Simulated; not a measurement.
# The valence band of KF as photoemission sees it, part 2 of 4

Aim: the valence spectrum of KF from He I to hard X-rays, and which orbitals make each feature.

DFT, PBE, plane-wave PAW, default files, scalar-relativistic (the session's first sound run).

So far. Step 2 (The base run): At this level the gap is 6.18 eV on the path.

## (3) With r²SCAN

This step: DFT, r2SCAN, plane-wave PAW, default files, scalar-relativistic.

The run is repeated with r²SCAN on the same cell, to see how much the levels hang on the functional.

input.yaml

```yaml
crystal:
  lattice:
    - [0.0, 2.67185, 2.67185]
    - [2.67185, 0.0, 2.67185]
    - [2.67185, 2.67185, 0.0]
  atoms:
    - { symbol: K, position: [0.0, 0.0, 0.0] }
    - { symbol: F, position: [0.5, 0.5, 0.5] }
kpoints:
  mp_grid: { grid: [10, 10, 10] }
  band_path:
    path:
      - [[0.0, 0.0, 0.0], [0.5, 0.0, 0.5], [0.625, 0.25, 0.625]]
      - [[0.375, 0.375, 0.75], [0.0, 0.0, 0.0], [0.5, 0.5, 0.5], [0.5, 0.25, 0.75], [0.5, 0.0, 0.5]]
    npoints: 15
scf:
  occupations: { method: fermi_dirac, width: 0.02 }
  n_extra_bands: 8
hamiltonian:
  xc: r2scan
  pseudopotentials: { kind: paw }
output:
  forces: true
  stress: true
  dos:
    projected: true
    de: 0.05
    e_range: [-30, 12]
    nscf_kmesh: { grid: [16, 16, 16] }
  fatbands: true
```

Command:

```
$ dft run input.yaml --threads 2 --pin off --max-ram 4096MiB --backend cpu --events-out ev --progress --plain --runs-dir out
```

Numbers of over 12 decimals in the logs are rounded to 6 here.

The program printed:

```text
[...]
Crystal: 2 atoms, lattice volume = 38.148 Å³
Basis set: ecut = 500 eV, 941 PW (Γ), exchange–correlation on 120×120×120 points (64 copies of the dense FFT grid, shifted against one another)
Bands: 16, of which v1, the nominal top of the filled ones, is band 8 counted from 1 (7 counted from 0)
Symmetry: 48 space group operations
[...]
k-points: 47 of 1000
[...]
SCF iter   1: F=—  HF=-2355.151229 eV  |F-HF|=—  |Δ(HF+E_count)|=         —  Δρ=7.68e-3  dr2=2.10e-2  dr2_τ=2.75e-2  ethr=1.77e-3  ⟨swp⟩=6.4  Hψ=4792  notcnv=0  defer=4
[...]
SCF iter   6: F=-2355.190849 eV  HF=-2355.190849 eV  |F-HF|=1.43e-9  |Δ(HF+E_count)|=   1.58e-7  Δρ=8.07e-6  dr2=1.20e-8  dr2_τ=2.05e-9  ethr=6.25e-10  ⟨swp⟩=8.7  Hψ=3822  notcnv=0
SCF 1 converged in 6 iterations: F = -2355.190849 eV  dr2 = 1.20e-8
[...]
NSCF: frozen V_eff on 92 k-points
[...]
SCF converged after 6 iterations
Free energy (F): -2355.190849 eV
[...]
Internal energy: -2355.190849 eV  (E = F + TS)
E sigma→0 (E₀):  -2355.190849 eV
Fermi energy:    4.364767 eV
[...]
--- Stress (GPa, compression-positive) ---
       -0.489337       0.000000      -0.000000
       -0.000000      -0.489337       0.000000
       -0.000000       0.000000      -0.489337
  P = ⅓ Tr σ = -0.4893 GPa (-4.893 kbar)
--- Band table (eV; the first three rows and the last of 47) ---
  k-point 0: bands = [... 4 lower, -8.6081, 0.9157, 0.9157, 0.9157, 7.7459, 12.3746, 12.3746, 12.3746, ... 4 higher]
  k-point 1: bands = [... 4 lower, -8.6115, 0.8282, 0.8823, 0.8823, 8.0270, 12.1682, 12.5127, 12.5127, ... 4 higher]
  k-point 2: bands = [... 4 lower, -8.6204, 0.6177, 0.7962, 0.7962, 8.7782, 11.7995, 12.8845, 12.8845, ... 4 higher]
  k-point 46: bands = [... 4 lower, -8.7078, 0.5568, 0.7446, 0.7880, 10.7486, 11.7873, 12.9413, 15.3053, ... 4 higher]
```

The job ended after 4.8 s (2 threads of Arm Neoverse V2, shared host; peak memory 0.41 GiB).

This step gave:

| Item | Value |
| --- | --- |
| free energy | -2355.1908 eV |
| Fermi energy | 4.365 eV |
| pressure | -0.4893 GPa |
| gap on the k-mesh | 6.830 eV |
| share of occupied states in no projected shell | 0.005 of the occupied states in the window |
| gap on the path | 6.830 eV |
| least direct gap on the path | 6.830 eV |

Electronic bands along the path, in eV, zero at the valence-band maximum; v1 is the highest filled band, c1 the lowest empty one:

```csv
point,v4,v3,v2,v1
Γ,-9.52,0.00,0.00,0.00
0.47 of the way,-9.62,-0.46,-0.04,-0.04
X,-9.73,-0.20,-0.05,-0.05
0.47 of the way,-9.72,-0.19,-0.12,-0.09
U,-9.67,-0.32,-0.19,-0.18
jump to K,-9.67,-0.32,-0.19,-0.18
0.47 of the way,-9.53,-0.55,-0.28,-0.09
Γ,-9.52,0.00,0.00,0.00
0.47 of the way,-9.54,-0.38,-0.15,-0.15
L,-9.56,-0.76,-0.34,-0.34
0.47 of the way,-9.59,-0.57,-0.28,-0.25
W,-9.61,-0.39,-0.15,-0.15
0.53 of the way,-9.68,-0.20,-0.19,-0.08
X,-9.73,-0.20,-0.05,-0.05
```

Of the projections kept (K p, F p, not projected), the largest for each band there; the rest of the weight can lie on other orbitals:

```csv
point,v4,v3,v2,v1
Γ,K p 0.99,F p 0.99,F p 0.99,F p 0.99
X,K p 0.98,F p 0.95,F p 0.98,F p 0.98
U,K p 0.99,F p 0.97,F p 0.98,F p 0.96
K,K p 0.99,F p 0.97,F p 0.98,F p 0.96
Γ,K p 0.99,F p 0.99,F p 0.99,F p 0.99
L,K p 1.00,F p 0.91,F p 0.98,F p 0.98
```

The electronic bands as a text plot (rows in eV, shown from -8.0 to 0.0 only):

```
   -0.2 |****************************************  **************
   -0.5 |    ******       ********          ***  **  ********
   -0.8 |                                      ******
   -1.2 |
   -1.5 |
   -1.8 |
   -2.2 |
   -2.5 |
   -2.8 |
   -3.2 |
   -3.5 |
   -3.8 |
   -4.2 |
   -4.5 |
   -4.8 |
   -5.2 |
   -5.5 |
   -5.8 |
   -6.2 |
   -6.5 |
   -6.8 |
   -7.2 |
   -7.5 |
   -7.8 |
         Γ           X  U|K            Γ         L        W     X
```

The DOS has structure finer than the step of the table below, so its rows give means over 2 eV, whole bins alone (the curve runs from -21.4 to 15.4 eV). Peaks (eV: height): total -19.9: 19.2, -9.6: 18.1, -0.2: 16.6, 12.6: 3.99; K 3p -9.6: 18.0; F 2p -0.2: 16.1; K 4p* 10.6: 1.98, 12.6: 3.91, 14.3: 3.10, 14.7: 3.33; K 4s -19.9: 0.590, -0.6: 0.243, 9.9: 0.939, 10.6: 0.524.

* holds the states left over by the projection beside any projected weight of its own. DOS against E, zero at the valence-band maximum; means over each step; values in states/eV/cell:

| E (eV) | total | K 3p | F 2p | K 4p* | K 4s | F 2s |
| --- | --- | --- | --- | --- | --- | --- |
| -20 | 1.00 | 0.00511 | 6.5e-5 | 0 | 0.0338 | 0.960 |
| -18 | 0 | 0 | 0 | 0 | 0 | 0 |
| -16 | 0 | 0 | 0 | 0 | 0 | 0 |
| -14 | 0 | 0 | 0 | 0 | 0 | 0 |
| -12 | 0 | 0 | 0 | 0 | 0 | 0 |
| -10 | 3.00 | 2.95 | 0.0285 | 2.6e-4 | 0.00932 | 0.00779 |
| -8 | 0 | 0 | 0 | 0 | 0 | 0 |
| -6 | 0 | 0 | 0 | 0 | 0 | 0 |
| -4 | 0 | 0 | 0 | 0 | 0 | 0 |
| -2 | 0 | 0 | 0 | 0 | 0 | 0 |
| 0 | 3.00 | 0 | 2.90 | 0.0644 | 0.0371 | 8.7e-4 |
| 2 | 0 | 0 | 0 | 0 | 0 | 0 |
| 4 | 0 | 0 | 0 | 0 | 0 | 0 |
| 6 | 0.00199 | 0 | 0 | 4.0e-5 | 0.00170 | 2.3e-4 |
| 8 | 0.192 | 0 | 0.00751 | 0.0291 | 0.142 | 0.0139 |
| 10 | 1.67 | 0 | 0.0314 | 1.13 | 0.498 | 0.0129 |
| 12 | 1.42 | 0 | 0.00733 | 1.35 | 0.0599 | 0.00112 |
| 14 | 2.10 | 0 | 0.0113 | 2.08 | 0.00759 | 1.1e-4 |

Maxima picked by a test of local sharpness, so broad peaks and shoulders can be missing; peaks within 0.45 eV of a curve's cut are left out. Valence peaks, by row:

```
photon energy (eV)  binding energy (eV)  height (% of the maximum within 13 eV)  main shell  its share (%)
              21.2               0.2407                                     100        F 2p          99.96
              40.8                9.691                                    9.01        K 3p          92.73
              40.8               0.2407                                     100        F 2p          99.96
              1487                19.84                                   34.44        F 2s          99.07
              1487                9.691                                     100        K 3p          99.29
              1487               0.2407                                    26.2        F 2p          98.27
              5415                19.84                                    53.6        F 2s          99.15
              5415                9.691                                     100        K 3p          99.03
              5415               0.2407                                   12.78        F 2p          94.13
              8048                19.84                                    63.9        F 2s          99.15
              8048                9.691                                     100        K 3p          98.85
              8048               0.2907                                   10.79        F 2p          90.63
```

Spectra as before, but with a recipe of its own (widths, and in some runs the light), which changes peak heights and what is resolved: Gaussian 0.6 eV, Lorentzian 0.1 eV plus 0.05 times the binding energy, unpolarised light, analyser at 45°, Fermi edge at 20 K; some photon energies differ too.

Side by side:

| quantity | this run | base run | difference |
| --- | --- | --- | --- |
| gap on the path (eV) | 6.8302 | 6.1817 | 0.648 |
| least direct gap on the path (eV) | 6.8302 | 6.1817 | 0.648 |
| gap on the k-mesh (eV) | 6.8302 | 6.1817 | 0.648 |

One result that differs is the gap on the path, 6.83 eV against 6.18 eV.

At this level the gap is 6.83 eV on the path.

## (4) A hybrid functional

This step: DFT, HSE06, plane-wave PAW, default files, scalar-relativistic.

Exact exchange corrects much of the semilocal gap error, at a far higher cost.

input.yaml, the sections that differ from step 3:

```yaml
kpoints:
  mp_grid: { grid: [8, 8, 8] }
hamiltonian:
  xc: hse06
  pseudopotentials: { kind: paw }
output:
  forces: true
  dos:
    projected: true
    de: 0.05
    e_range: [-30, 12]
    method: { smearing: { sigma: 0.15, scheme: gaussian } }
# crystal, scf: as in step 3
```

The program printed:

```text
[...]
Crystal: 2 atoms, lattice volume = 38.148 Å³
Basis set: ecut = 420 eV, 725 PW (Γ), exchange–correlation on 54×54×54 points (8 copies of the dense FFT grid, shifted against one another)
Bands: 16, of which v1, the nominal top of the filled ones, is band 8 counted from 1 (7 counted from 0)
Symmetry: 48 space group operations
[...]
k-points: 29 of 512
[...]
SCF iter   1: F=—  HF=-2348.795512 eV  |F-HF|=—  |Δ(HF+E_count)|=         —  Δρ=6.73e-4  dr2=1.12e-4  ethr=1.77e-3  ⟨swp⟩=2.0  Hψ=3340  notcnv=0
[...]
SCF iter   2: F=-2348.795675 eV  HF=-2348.795638 eV  |F-HF|=3.74e-5  |Δ(HF+E_count)|=   1.26e-4  Δρ=3.87e-4  dr2=2.38e-5  ethr=7.02e-7  ⟨swp⟩=4.0  Hψ=1181  notcnv=0  defer=8
SCF 1 stopped early in 2 iterations: F = -2348.795675 eV  dr2 = 2.38e-5
[...]
Exchange kernel: α = 0.2500, screened, ω = 0.2079 Å⁻¹, Wigner–Seitz truncation, v(0) = 1046.9277 eV·Å³, q-mesh 8×8×8, nearest image of the exchange supercell L = 30.23 Å, pair-density grid 15×15×15, without the augmentation charges, whose exchange is taken in its separable form by FFT convolution over the k-point mesh (sized by the pseudopotential files, 24×24×24 at the most), smooth part of the exact exchange by density-matrix convolution
Frozen-core exchange: fock
SCF iter   1: F=—  HF=-2349.498329 eV  |F-HF|=—  |Δ(HF+E_count)|=         —  Δρ=7.95e-3  dr2=2.99e-2  ethr=1.49e-6  ⟨swp⟩=6.6  Hψ=2228  notcnv=0
[...]
SCF iter   5: F=—  HF=-2349.491647 eV  |F-HF|=—  |Δ(HF+E_count)|=   7.27e-5  Δρ=4.84e-5  dr2=3.77e-5  ethr=7.36e-10  ⟨swp⟩=4.4  Hψ=2254  notcnv=0
eigensolver tolerance schedule calibrated: the retry pair's looser diagonalisation under-reported the residual by θ = 0.79 (0.25/decade); ethr = c·dr2/N_el runs at the constant in force after the calibration composes with the one it found (an armed cap, an earlier calibration), c = 1.6e-2
SCF iter   6: F=—  HF=-2349.491903 eV  |F-HF|=—  |Δ(HF+E_count)|=   2.56e-4  Δρ=6.16e-4  dr2=9.42e-5  ethr=5.53e-10  ⟨swp⟩=5.0  Hψ=1612  notcnv=0
SCF iter   7: F=-2349.491872 eV  HF=-2349.491873 eV  |F-HF|=1.44e-6  |Δ(HF+E_count)|=   2.96e-5  Δρ=3.27e-5  dr2=1.50e-6  ethr=5.53e-10  ⟨swp⟩=5.0  Hψ=1442  notcnv=0
SCF 2 stopped early in 7 iterations: F = -2349.491872 eV  dr2 = 1.50e-6
[...]
hybrid outer 1: dexx = +3.259e-3 eV, tail = 6.32e-6 eV
[...]
Frozen-core exchange: fock
SCF iter   1: F=—  HF=-2349.491982 eV  |F-HF|=—  |Δ(HF+E_count)|=         —  Δρ=7.76e-5  dr2=1.56e-6  ethr=1.97e-7  ⟨swp⟩=3.8  Hψ=1163  notcnv=0
[...]
SCF iter   2: F=-2349.491981 eV  HF=-2349.491981 eV  |F-HF|=4.69e-9  |Δ(HF+E_count)|=   4.64e-7  Δρ=1.90e-5  dr2=3.79e-8  ethr=1.46e-9  ⟨swp⟩=3.9  Hψ=866  notcnv=0
SCF 3 converged in 2 iterations: F = -2349.491981 eV  dr2 = 3.79e-8
  Residual-converged pass: ⟨swp⟩=3.0  Hψ=766  notcnv=0  max |occ|·‖R‖ = 6.6e-6 eV (tolerance 6.7e-6 eV)  dr2=3.79e-8  dr2_onsite=3.81e-9  max |Δocc| = 0.0e0
hybrid outer 2: dexx = +8.620e-8 eV, tail = 8.64e-8 eV, Δε = 1.89e-3 eV (about 2.48e-4 eV left of the loop's levels)
hybrid SCF converged: 2 outer / 9 inner (+2 warm-up), last move |dexx| = 8.62e-8 eV, tail = 8.64e-8 eV
Stability not checked: this state was not tested for a lower state beside it, because the functional holds exact exchange (a hybrid, or Hartree-Fock), whose exchange loop this test does not read (fock_operator; see scf.lower_state_search)
Free energy (F): -2349.491981 eV
Frozen-core exchange: fock
[...]
Internal energy: -2349.491981 eV  (E = F + TS)
E sigma→0 (E₀):  -2349.491981 eV
Fermi energy:    3.989236 eV
[...]
--- Band table (eV; the first three rows and the last of 29) ---
  k-point 0: bands = [... 4 lower, -9.6215, -0.1286, -0.1286, -0.1286, 8.0516, 12.8957, 12.8957, 12.8957, ... 4 higher]
  k-point 1: bands = [... 4 lower, -9.6262, -0.2616, -0.1818, -0.1818, 8.4876, 12.5984, 13.1180, 13.1180, ... 4 higher]
  k-point 2: bands = [... 4 lower, -9.6374, -0.5518, -0.3077, -0.3077, 9.5890, 12.1859, 13.6749, 13.6749, ... 4 higher]
  k-point 28: bands = [... 4 lower, -9.7056, -0.5398, -0.2777, -0.2777, 11.7753, 11.7753, 13.4866, 15.7654, ... 4 higher]
```

Wall time 11 s (2 threads); peak memory 1.7 GiB.

Numbers from this step:

* free energy: -2349.4920 eV
* Fermi energy: 3.989 eV
* gap on the k-mesh: 8.180 eV
* share of occupied states in no projected shell: 0.0046 of the occupied states in the window

The two runs compared:

| quantity | this run | base run | difference |
| --- | --- | --- | --- |
| gap on the k-mesh (eV) | 8.1802 | 6.1817 | 2.00 |

The two runs differ clearly in the gap on the k-mesh: 8.18 eV against 6.18 eV.

## (5) With LDA

This step: DFT, LDA, plane-wave PAW, default files, scalar-relativistic.

The run is repeated with LDA on the same cell, to see how much the levels hang on the functional.

input.yaml, the sections that differ from step 4:

```yaml
kpoints:
  mp_grid: { grid: [10, 10, 10] }
  band_path:
    path:
      - [[0.0, 0.0, 0.0], [0.5, 0.0, 0.5], [0.625, 0.25, 0.625]]
      - [[0.375, 0.375, 0.75], [0.0, 0.0, 0.0], [0.5, 0.5, 0.5], [0.5, 0.25, 0.75], [0.5, 0.0, 0.5]]
    npoints: 15
hamiltonian:
  xc: lda
  pseudopotentials: { kind: paw }
output:
  forces: true
  stress: true
  dos:
    projected: true
    de: 0.05
    e_range: [-30, 12]
    nscf_kmesh: { grid: [16, 16, 16] }
  fatbands: true
# crystal, scf: as in step 4
```

The program printed:

```text
[...]
Crystal: 2 atoms, lattice volume = 38.148 Å³
Basis set: ecut = 420 eV, 725 PW (Γ)
Bands: 16, of which v1, the nominal top of the filled ones, is band 8 counted from 1 (7 counted from 0)
Symmetry: 48 space group operations
[...]
k-points: 47 of 1000
[...]
SCF iter   1: F=—  HF=-2292.754041 eV  |F-HF|=—  |Δ(HF+E_count)|=         —  Δρ=1.51e-2  dr2=6.60e-2  ethr=1.77e-3  ⟨swp⟩=6.4  Hψ=4675  notcnv=0  defer=5
[...]
SCF iter   6: F=-2292.733296 eV  HF=-2292.733296 eV  |F-HF|=3.57e-9  |Δ(HF+E_count)|=   5.81e-8  Δρ=4.59e-6  dr2=4.69e-9  ethr=4.76e-10  ⟨swp⟩=6.5  Hψ=3366  notcnv=0
SCF 1 converged in 6 iterations: F = -2292.733296 eV  dr2 = 4.69e-9
[...]
SCF converged after 6 iterations
Free energy (F): -2292.733296 eV
[...]
Internal energy: -2292.733296 eV  (E = F + TS)
E sigma→0 (E₀):  -2292.733296 eV
Fermi energy:    3.944051 eV
[...]
--- Stress (GPa, compression-positive) ---
       -3.498189       0.000000      -0.000000
        0.000000      -3.498189      -0.000000
       -0.000000       0.000000      -3.498189
  P = ⅓ Tr σ = -3.4982 GPa (-34.982 kbar)
--- Band table (eV; the first three rows and the last of 47) ---
  k-point 0: bands = [... 4 lower, -8.0937, 1.0080, 1.0080, 1.0080, 6.8158, 11.5371, 11.5371, 11.5371, ... 4 higher]
  k-point 1: bands = [... 4 lower, -8.0975, 0.9076, 0.9714, 0.9714, 7.1033, 11.3423, 11.6753, 11.6753, ... 4 higher]
  k-point 2: bands = [... 4 lower, -8.1073, 0.6714, 0.8779, 0.8779, 7.8646, 10.9901, 12.0470, 12.0470, ... 4 higher]
  k-point 46: bands = [... 4 lower, -8.1988, 0.6176, 0.8222, 0.8680, 9.9742, 10.9823, 11.9636, 14.2892, ... 4 higher]
```

Elapsed: 2.4 s, on 2 threads; peak memory 0.29 GiB.

Numbers from this step:

```yaml
free_energy: -2292.7333 eV
fermi_energy: 3.944 eV
pressure: -3.498 GPa
gap_on_the_k_mesh: 5.808 eV
share_of_occupied_states_in_no_projected_shell: 0.0052 of the occupied states in the window
gap_on_the_path: 5.808 eV
least_direct_gap_on_the_path: 5.808 eV
```

The electronic bands at the labelled points (eV, zero at the valence-band maximum; v1 is the highest filled band, c1 the lowest empty one):

```csv
point,v4,v3,v2,v1,c1
Γ,-9.10,0.00,0.00,0.00,5.81
0.47 of the way,-9.20,-0.50,-0.04,-0.04,7.45
X,-9.33,-0.21,-0.06,-0.06,7.93
0.47 of the way,-9.31,-0.21,-0.13,-0.09,8.12
U,-9.26,-0.35,-0.20,-0.20,8.68
jump to K,-9.26,-0.35,-0.20,-0.20,8.68
0.47 of the way,-9.11,-0.61,-0.31,-0.10,8.08
Γ,-9.10,0.00,0.00,0.00,5.81
0.47 of the way,-9.12,-0.42,-0.17,-0.17,7.17
L,-9.14,-0.84,-0.36,-0.36,8.79
0.47 of the way,-9.18,-0.62,-0.30,-0.28,9.09
W,-9.19,-0.42,-0.17,-0.17,9.46
0.53 of the way,-9.27,-0.22,-0.20,-0.09,8.31
X,-9.33,-0.21,-0.06,-0.06,7.93
```

Of the projections kept (K s, K p, F s, F p, not projected), the largest for each band there; the rest of the weight can lie on other orbitals:

```csv
point,v4,v3,v2,v1,c1
Γ,K p 0.99,F p 0.99,F p 0.99,F p 0.99,K s 0.86
X,K p 0.98,F p 0.95,F p 0.97,F p 0.97,not projected 1.00
U,K p 0.99,F p 0.96,F p 0.97,F p 0.95,not projected 0.95
K,K p 0.99,F p 0.96,F p 0.97,F p 0.95,not projected 0.95
Γ,K p 0.99,F p 0.99,F p 0.99,F p 0.99,K s 0.86
L,K p 1.00,F p 0.90,F p 0.98,F p 0.98,K s 0.65
```

The electronic bands as a text plot (rows in eV, shown from -8.0 to 9.5 only):

```
    9.1 |                 +++++                  ++++++++++++
    8.4 |       +++    +++     ++             +++            +++
    7.6 |     ++   ++++                      +                  +
    6.9 |    +                   ++       +++
    6.2 |++++                      +++++++
    5.5 |
    4.7 |
    4.0 |
    3.3 |
    2.5 |
    1.8 |
    1.1 |
    0.4 |
   -0.4 |********************************************************
   -1.1 |                                      ******
   -1.8 |
   -2.5 |
   -3.3 |
   -4.0 |
   -4.7 |
   -5.5 |
   -6.2 |
   -6.9 |
   -7.6 |
         Γ           X  U|K            Γ         L        W     X
```

The DOS has structure finer than the step of the table below, so its rows give means over 2 eV, whole bins alone (the curve runs from -27.0 to 14.9 eV). Peaks (eV: height): total -25.5: 14.7, -18.3: 15.9, -9.2: 17.8, -0.2: 15.7; K 3p -9.2: 17.6; F 2p -0.2: 15.2; K 4p* 11.7: 3.74, 13.3: 3.46, 13.8: 2.74, 14.6: 2.39; K 4s -18.3: 0.503, -0.6: 0.257, 9.1: 0.958, 9.7: 0.513.

* holds the states left over by the projection beside any projected weight of its own. Table of DOS by E, zero at the valence-band maximum; means over each step; values in states/eV/cell:

```csv
E (eV),total,K 3p,F 2p,K 4p*,K 4s,F 2s,K 3s
-26,1.000,4.0e-5,0.00149,0,0.0149,8.5e-4,0.983
-24,0,0,0,0,0,0,0
-22,0,0,0,0,0,0,0
-20,0,0,0,0,0,0,0
-18,1.000,0.00674,7.4e-5,0,0.0368,0.955,0
-16,0,0,0,0,0,0,0
-14,0,0,0,0,0,0,0
-12,0,0,0,0,0,0,0
-10,3.00,2.95,0.0320,8.0e-4,0.0104,0.0101,0
-8,0,0,0,0,0,0,0
-6,0,0,0,0,0,0,0
-4,0,0,0,0,0,0,0
-2,0,0,0,0,0,0,0
0,3.00,0,2.88,0.0746,0.0437,0.00113,0
2,0,0,0,0,0,0,0
4,0,0,0,0,0,0,0
6,0.0546,0,0.00200,0.00176,0.0451,0.00581,0
8,0.791,0,0.0305,0.388,0.354,0.0194,0
10,1.25,0,0.0164,0.944,0.290,0.00427,0
12,1.97,0,0.0141,1.94,0.0150,0.00101,0
```

Simulated valence spectra by photon energy, shown to 13 eV, since a deeper line would dwarf them at some energies; the 100 % can be that line's tail at the edge; this run's widths, added to any smearing of the DOS itself: Gaussian 0.45 eV, Lorentzian 0.05 eV plus 0.08 an eV of depth. Table of intensity by binding energy, zero at the valence-band maximum; values in % of the maximum within 13 eV:

```csv
binding energy (eV),21.2 eV,100 eV,1486.7 eV,2984.3 eV,5950 eV
-1.0,0.549,0.605,0.462,0.521,0.706
-0.5,2.38,2.44,0.940,0.856,0.971
0.0,61.2,61.2,15.4,10.6,8.07
0.5,67.9,67.9,17.6,12.7,10.7
1.0,7.48,7.55,2.42,2.05,2.19
1.5,0.795,0.885,0.703,0.772,1.01
2.0,0.337,0.439,0.640,0.748,1.01
2.5,0.191,0.306,0.669,0.794,1.07
3.0,0.124,0.256,0.732,0.869,1.16
3.5,0.0870,0.239,0.823,0.971,1.28
4.0,0.0645,0.243,0.945,1.10,1.43
4.5,0.0497,0.263,1.11,1.28,1.62
5.0,0.0395,0.299,1.33,1.51,1.87
5.5,0.0322,0.358,1.64,1.83,2.21
6.0,0.0267,0.449,2.10,2.30,2.70
6.5,0.0225,0.597,2.82,3.03,3.45
7.0,0.0193,0.854,4.04,4.26,4.71
7.5,0.0167,1.35,6.40,6.63,7.09
8.0,0.0145,2.53,11.9,12.1,12.6
8.5,-,6.22,29.2,29.4,29.7
9.0,-,17.1,79.9,79.9,80.0
9.5,-,19.0,88.4,88.5,88.6
10.0,-,7.73,36.1,36.3,36.8
10.5,-,3.01,14.2,14.5,15.2
11.0,-,1.56,7.48,7.91,8.75
11.5,-,0.988,4.85,5.33,6.29
12.0,-,0.713,3.60,4.15,5.22
12.5,-,0.568,2.96,3.59,4.80
```

Spectra as before, but with a recipe of its own (widths, and in some runs the light), which changes peak heights and what is resolved: Gaussian 0.45 eV, Lorentzian 0.05 eV plus 0.08 times the binding energy, linear light, analyser at 30°, Fermi edge at 300 K; some photon energies differ too.

Side by side:

```csv
quantity,this run,base run,difference
gap on the path (eV),5.8078,6.1817,-0.374
least direct gap on the path (eV),5.8078,6.1817,-0.374
gap on the k-mesh (eV),5.8078,6.1817,-0.374
```

One result that differs is the gap on the k-mesh, 5.81 eV against 6.18 eV.

At this level the gap is 5.81 eV on the path.

[end of part 2 of 4]

[Logs are printed without paths, hosts, clocks, repeated set-up lines and the standing remarks that a program may print on its own settings, such as how far it seeks lower states.]

[Hosts, paths, dates, database ids (printed as entryN), source tags and the programs' standing remarks are cut or masked in the printed files.]

[Maps of the electrostatic potential energy from the program leave out the sawtooth potential of an applied field or a dipole correction, so their vacuum need not be flat; work functions include it.]

[Peak lists hold at most the 14 tallest peaks of each spectrum; further lines can be left out.]
